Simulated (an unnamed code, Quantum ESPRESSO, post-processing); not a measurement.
Computed results, one entry a study.

Ballistic transmission: vacuum gap of 4.5 Å between two Al(111) faces. The cell holds 18 atoms: 18 Al. Its edges and angles: a = 2.857 Å, b = 2.857 Å, c = 44.152 Å, α = 90.0°, β = 90.0°, γ = 60.0°. It derives from Al. Regions: left lead, 9 atoms (9 Al); right lead, 9 atoms (9 Al). The structure is stacked along c, and the current runs across the ab planes. The calculation used plane-wave DFT, PBE, GBRV ultrasoft pseudopotentials (and 3 further levels or steps) in Quantum ESPRESSO 7.5, the unnamed code and post-processing, with cutoff 40 Ry, smearing, Marzari-Vanderbilt smearing, smearing width 0.01 Ry, SCF threshold 1.00e-7 Ry, gbrv-pbe-1.5 potentials, 10×10×1 k-mesh, mpi ranks 2, pools 2, omp threads 1 in one of its runs. The conductance from T at the Fermi level, a cell (G₀ = 2e²/h) is 0.168 G₀. The conductance per area is 184 S/μm² and the lead channels per spin are 1.34. The the same conductance by the unnamed code is 0.164 G₀. The junction conducts 0.168 G₀ a cell at the Fermi level (PBE, GBRV ultrasoft). At the Fermi level the junction passes 13 % of what the leads offer. The mean rests on 19 distinct points, the heaviest weighing 0.08, and the mesh was not tested, so even the second digit is unsure. The geometry is as built, not relaxed, and the leads are short. Semilocal functionals lack the image potential in a vacuum gap.

Measured cost of this study's runs, whether or not they are used above (PBE, Al, 18 atoms), on shared hosts:

| program | run | k-mesh | cutoff | hardware | wall time |
| --- | --- | --- | --- | --- | --- |
| unnamed code | SCF and transmission | 10×10×1 | 420 eV | 2 threads of AMD EPYC 9R45 (Zen 5) | 5.5 s |

Each time is that of one step. Some steps read the files of earlier runs, which need not all be listed here.

[Hosts, paths, dates, database ids (printed as entryN), source tags and the programs' standing remarks are cut or masked in the printed files.]

[Maps of the electrostatic potential energy from the unnamed code leave out the sawtooth potential of an applied field or a dipole correction, so their vacuum need not be flat; planar profiles and work functions include it.]
